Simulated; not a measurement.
Computed results, one entry a study.

```cif
data_gasn
_symmetry_space_group_name_H-M 'Fm-3m'
_symmetry_Int_Tables_number 225
_cell_length_a 5.6256
_cell_length_b 5.6256
_cell_length_c 5.6256
_cell_angle_alpha 90.000
_cell_angle_beta 90.000
_cell_angle_gamma 90.000
_cell_volume 178.03
loop_
_atom_site_label
_atom_site_type_symbol
_atom_site_symmetry_multiplicity
_atom_site_Wyckoff_symbol
_atom_site_fract_x
_atom_site_fract_y
_atom_site_fract_z
_atom_site_occupancy
Sn1 Sn 4 b 0.50000 0.00000 0.00000 1
Ga1 Ga 4 a 0.00000 0.00000 0.00000 1
_calc_subject 'Lattice dynamics of GaSn (built on the sites of a database entry of HfB)'
_calc_method 'DFT LDA, scalar-relativistic, plane waves, norm-conserving pseudopotentials'
_calc_program 'unnamed code'
_calc_settings_of_one_run 'cutoff 1088.46 eV, 12×12×12 k-mesh, Methfessel-Paxton occupations, smearing width 0.15 eV'
_calc_cost '5 runs, 27 min in all on 4 threads of Arm Neoverse N1, shared host (the runs of this entry)'
_calc_notes 'The structure was built from a prototype and need not be the compound’s stable phase. With no gap, or one that is small against the smearing, the frequencies hang on the k mesh and the smearing, most of all near Kohn anomalies. The phonon runs are without spin polarisation, although the cell has an odd electron count. Spin-orbit coupling is left out, which can matter for the heavy elements here. The starting cell was built on a prototype and not taken from a measurement, so the phase need not exist. These are harmonic frequencies at zero temperature: anharmonic shifts, linewidths and thermal expansion are left out.'
_calc_space_group_after_relaxation_within_0p01_a 'Fm-3m'
_calc_volume_per_atom '22.3 Å³'
_calc_electronic_character 'no gap on this mesh'
_calc_highest_optical_mode_at_the_zone_centre_no_lo_to_term '149 cm⁻¹'
_calc_lowest_optical_zone_centre_mode '149 cm⁻¹'
_calc_imaginary_modes_at_gamma_the_only_wavevector_solved 'none'
```

[Logs are printed without paths, hosts, clocks, repeated set-up lines and the standing remarks that a program may print on its own settings, such as how far it seeks lower states.]

[Hosts, paths, dates, database ids (printed as entryN), source tags and the programs' standing remarks are cut or masked in the printed files.]
